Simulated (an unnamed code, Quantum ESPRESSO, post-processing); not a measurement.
# 1T-CaBr2, 1 layer: response to a perpendicular field, part 2 of 2

Wanted: polarisability and gap of 1T-CaBr2, 1 layer against a perpendicular field.

Quantum ESPRESSO 7.5; plane-wave DFT, PBE, GBRV ultrasoft pseudopotentials; geometry and cross-check by the unnamed code with PAW datasets.

So far. Step 13 (Band structure: field 0.3 V/Å): Along this path the valence top lies at Γ and the conduction bottom at M. Step 14 (Valence density): The density integrates to 24.000 electrons, as the 24 of the input ask.

## (16) Charge moved by a field of 0.2 V/Å

Numbers from this step:

- largest charge moved across a plane: 9.17e-4 e/Å²
- dipole step: -0.8447 eV

Table of planar mean by z:

```
z (Å)  planar mean (e/Å³)
  3.0              4.2e-8
  3.5              1.5e-7
  4.0              5.3e-7
  4.5              1.9e-6
  5.0              6.6e-6
  5.5              2.2e-5
  6.0              6.7e-5
  6.5              1.9e-4
  7.0              4.5e-4
  7.5              6.7e-4
  8.0              3.4e-4
  8.5              8.6e-5
  9.0             -1.2e-4
  9.5             -2.5e-4
 10.0              3.4e-6
 10.5              2.5e-4
 11.0              1.3e-4
 11.5             -7.9e-5
 12.0             -3.3e-4
 12.5             -6.8e-4
 13.0             -4.5e-4
 13.5             -1.9e-4
 14.0             -6.5e-5
 14.5             -2.0e-5
 15.0             -5.8e-6
 15.5             -1.6e-6
 16.0             -4.1e-7
 16.5             -1.1e-7
 17.0             -2.7e-8
```

The running integral, electrons below z by z:

```
z (Å)  running integral, electrons below z (e/Å²)
  3.5                                      6.8e-8
  4.0                                      2.4e-7
  4.5                                      8.6e-7
  5.0                                      3.0e-6
  5.5                                      1.0e-5
  6.0                                      3.3e-5
  6.5                                      1.0e-4
  7.0                                      2.7e-4
  7.5                                      5.7e-4
  8.0                                      8.2e-4
  8.5                                      9.1e-4
  9.0                                      8.9e-4
  9.5                                      7.7e-4
 10.0                                      7.3e-4
 10.5                                      8.0e-4
 11.0                                      9.1e-4
 11.5                                      9.0e-4
 12.0                                      7.9e-4
 12.5                                      5.0e-4
 13.0                                      2.2e-4
 13.5                                      7.6e-5
 14.0                                      2.4e-5
 14.5                                      7.0e-6
 15.0                                      1.9e-6
 15.5                                      5.0e-7
 16.0                                      1.3e-7
 16.5                                      3.3e-8
```

## (17) Polarisability from the dipole between 0 and 0.1 V/A

Read from the output:

* change of slope in the vacuum: 0.10000 eV/Å
* polarisability a cell: 5.315 Å³
* sheet polarisability 4πα/A: 4.217 Å

Table of change of the potential energy, second field less first by z:

z (Å), change of the potential energy, second field less first (eV) and a bar from the least value:
```
      0.0     -0.395 #######
      0.5     -0.740 
      1.0     -0.690 #
      1.5     -0.640 ##
      2.0     -0.590 ###
      2.5     -0.540 ####
      3.0     -0.490 #####
      3.5     -0.440 ######
      4.0     -0.390 #######
      4.5     -0.340 ########
      5.0     -0.290 #########
      5.5     -0.241 ##########
      6.0     -0.191 ############
      6.5     -0.144 #############
      7.0     -0.100 #############
      7.5     -0.067 ##############
      8.0     -0.048 ###############
      8.5     -0.037 ###############
      9.0     -0.028 ###############
      9.5     -0.017 ###############
     10.0      0.000 ################
     10.5      0.016 ################
     11.0      0.028 ################
     11.5      0.036 ################
     12.0      0.047 #################
     12.5      0.066 #################
     13.0      0.099 ##################
     13.5      0.142 ###################
     14.0      0.189 ####################
     14.5      0.238 #####################
     15.0      0.288 ######################
     15.5      0.338 #######################
     16.0      0.388 ########################
     16.5      0.438 #########################
     17.0      0.488 ##########################
     17.5      0.538 ###########################
     18.0      0.588 ############################
     18.5      0.638 #############################
     19.0      0.688 ##############################
     19.5      0.587 ############################
```

## (18) Dipole against field

Dipole along the normal, dipole moment against applied field:

```
applied field (V/Å)  dipole along the normal, dipole moment (e·Å)
              0.000                                             0
              0.100                                        0.0369
              0.200                                        0.0740
              0.300                                         0.111
```

## (19) Cross-check with the unnamed code: field 0.1 V/Å

A second code with its own PAW datasets, on the same atoms.

Level of this step: plane-wave DFT, PBE, unnamed-code PAW (unnamed code).

input.yaml reads:

```yaml
crystal:
  lattice:
    - [4.2769134788, 0.0, 0.0]
    - [-2.1384567394, 3.7039157224, 0.0]
    - [0.0, 0.0, 20.0239250432]
  atoms:
    - { symbol: Br, position: [0.6666666667, 0.3333333333, 0.4218533194] }
    - { symbol: Ca, position: [0.0, 0.0, 0.5000000156] }
    - { symbol: Br, position: [0.3333333333, 0.6666666667, 0.578146665] }
kpoints:
  mp_grid: { grid: [6, 6, 1] }
hamiltonian:
  xc: pbe
scf:
  occupations: { method: fermi_dirac, width: 0.054 }
  convergence: { dr2_threshold: 1.0e-09 }
efield:
  axis: 3
  dipole_correction: true
  ramp_position: 0.97
  ramp_width: 0.04
  amplitude: 0.1
output:
  write_potential: true
  write_density: true
  volumetric_format: npy
```

Command:

```console
dft run input.yaml --threads 4 --pin off --max-ram 8192MiB --backend cpu --events-out ev --progress --plain --runs-dir out
```

Run time: 1.3 s. Hardware: 4 threads of Arm Neoverse V2, shared host; peak memory 0.41 GiB.

Numbers from this step:

- free energy: -7389.4263 eV
- Fermi energy: -2.135 eV
- gap by band count: 5.021 eV
- dipole along the normal: 0.03698 e·Å

At 0.1 V/Å the unnamed code's dipole is 0.0370 e Å against 0.0369 from pw.x.

## (20) The same in the unnamed code: field -0.1 V/Å

input.yaml is the input of step 19 with these lines changed:

```diff
@@ -21,3 +21,3 @@
   ramp_width: 0.04
-  amplitude: 0.1
+  amplitude: -0.1
 output:
```

Run time: 1.2 s. Hardware: 4 threads; peak memory 0.42 GiB; 4.5 s of CPU time.

This step gave:

| Item | Value |
| --- | --- |
| Fermi energy | -2.166 eV |
| dipole along the normal | -0.03698 e·Å |

## (21) Dipole against field, the unnamed code

The dipole along the normal, dipole moment by applied field:

```
applied field (V/Å)  dipole along the normal, dipole moment (e·Å)
            -0.1000                                       -0.0370
             0.0000                                        2.8e-7
             0.1000                                        0.0370
```

## (22) Self-consistent run, with ecutwfc = 32, ecutrho = 160 and K_POINTS = [2, 2, 1]

How much does a setting matter? One run is repeated with a change.

Level of this step: plane-wave DFT, PBE, GBRV ultrasoft pseudopotentials (Quantum ESPRESSO 7.5).

f1.w0.in reads:

```
&control
  prefix = 'f1.w0'
  outdir = './out'
  pseudo_dir = './pseudo'
  calculation = 'scf'
  tprnfor = .true.
  tefield = .true.
  dipfield = .true.
/
&system
  ibrav = 0
  nat = 3
  ntyp = 2
  ecutwfc = 32
  ecutrho = 160
  occupations = 'smearing'
  smearing = 'fd'
  degauss = 0.004
  edir = 3
  emaxpos = 0.97
  eopreg = 0.04
  eamp = 0.00194469
/
&electrons
  conv_thr = 1e-09
  mixing_beta = 0.4
  electron_maxstep = 120
  mixing_mode = 'plain'
/
ATOMIC_SPECIES
  Br  79.9040  br_pbe_v1.4.uspp.F.UPF
  Ca  40.0780  ca_pbe_v1.uspp.F.UPF
CELL_PARAMETERS angstrom
  4.27691347876075 0.00000000000000 -0.00000000000000
  -2.13845673938037 3.70391572239488 0.00000000000000
  -0.00000000000000 0.00000000000000 20.02392504320000
ATOMIC_POSITIONS crystal
  Br  0.666666666667 0.333333333333 0.421853319382
  Ca  0.000000000000 0.000000000000 0.500000015574
  Br  0.333333333333 0.666666666667 0.578146665044
K_POINTS automatic
  2 2 1 0 0 0
```

Command:

```console
OMP_NUM_THREADS=1 mpirun -n 4 pw.x -nk 1 -in f1.w0.in > f1.w0.out
```

The changed values were drawn from a wide range, not chosen for quality; the comparison shows what they did here together.

Beside the run it was changed from:

```
                     quantity   this run  unchanged run  difference
dipole along the normal (e·Å)    0.03725        0.03691      3.3e-4
             free energy (eV)  -2300.191      -2300.383        0.19
               SCF iterations         10              7
```

The free energy moves by +64 meV an atom.

This run starts from superposed atoms, the unchanged one from a saved density, so their iteration counts don't compare.

The physical values in this table move by up to 0.9 %.

## (23) Self-consistent run, with nbnd = 4

One more run, with a changed input.

f1.bad.in reads:

```
&control
  prefix = 'f1.bad'
  outdir = './out'
  pseudo_dir = './pseudo'
  calculation = 'scf'
  tprnfor = .true.
  tefield = .true.
  dipfield = .true.
/
&system
  ibrav = 0
  nat = 3
  ntyp = 2
  ecutwfc = 40
  ecutrho = 200
  occupations = 'smearing'
  smearing = 'fd'
  degauss = 0.004
  edir = 3
  emaxpos = 0.97
  eopreg = 0.04
  eamp = 0.00194469
  nbnd = 4
/
&electrons
  conv_thr = 1e-09
  mixing_beta = 0.4
  electron_maxstep = 75
  mixing_mode = 'plain'
/
ATOMIC_SPECIES
  Br  79.9040  br_pbe_v1.4.uspp.F.UPF
  Ca  40.0780  ca_pbe_v1.uspp.F.UPF
CELL_PARAMETERS angstrom
  4.27691347876075 0.00000000000000 -0.00000000000000
  -2.13845673938037 3.70391572239488 0.00000000000000
  -0.00000000000000 0.00000000000000 20.02392504320000
ATOMIC_POSITIONS crystal
  Br  0.666666666667 0.333333333333 0.421853319382
  Ca  0.000000000000 0.000000000000 0.500000015574
  Br  0.333333333333 0.666666666667 0.578146665044
K_POINTS automatic
  6 6 1 0 0 0
```

Command:

```console
OMP_NUM_THREADS=1 mpirun -n 4 pw.x -nk 2 -in f1.bad.in > f1.bad.out
```

The program refused the input before any cycle.

The fault put into the input: too few bands (system.nbnd = 4).

The message: “setup (1): too few bands”. nbnd must at least hold the electrons; leave it out or raise it.

## (24) The arithmetic

α = Δp/E = (0.03691 − (0.00000)) e Å / 0.1 V/Å = 0.3691 e Å²/V; times e/(4πε₀) = 14.40 V Å this is 5.315 Å³. With A = 15.841 Å², 4πα/A = 4.216 Å.

## (25) What came out

```
polarisability along the normal, a cell    : 5.32 Å³
sheet polarisability 4πα/A                 : 4.22 Å
dipole without a field                     : 0 e·Å
Kohn-Sham ionisation potential, upper face : 7.61 eV
gap along the path at 0 V/Å                : 5.02 eV
gap along the path at 0.2 V/Å              : 5.02 eV
gap along the path at 0.3 V/Å              : 5.01 eV
```

**Reading.** The sheet answers a field with a polarisability of 5.32 Å³ a cell, or 4πα/A = 4.22 Å (PBE, GBRV ultrasoft). In pw.x the dipole follows the field linearly over the range tried. A perfect conductor 4.22 Å thick would screen alike; the outer atoms lie 3.13 Å apart. At 0.1 V/Å the sheet takes 0.422 eV off the potential drop. At 0.2 V/Å the gap along the path is unchanged within 0.01 eV. Quantum ESPRESSO and the unnamed code give 5.315 and 5.325 Å³ for the polarisability (pw.x from 0 and 0.1 V/Å, the unnamed code from ±0.1 V/Å), which agree. The ions stay at their zero-field places, so this is the electrons' response alone. Semilocal gaps are too small, and in strong fields empty levels can belong to the vacuum. Spin-orbit coupling is left out; depending on the atoms that carry the levels of interest, it can split and shift them by tens to hundreds of meV.

[Logs are printed without paths, hosts, clocks, repeated set-up lines and the standing remarks that a program may print on its own settings, such as how far it seeks lower states.]

[Hosts, paths, dates, database ids (printed as entryN), source tags and the programs' standing remarks are cut or masked in the printed files.]

[Maps of the electrostatic potential energy from the unnamed code leave out the sawtooth potential of an applied field or a dipole correction, so their vacuum need not be flat; planar profiles and work functions include it.]
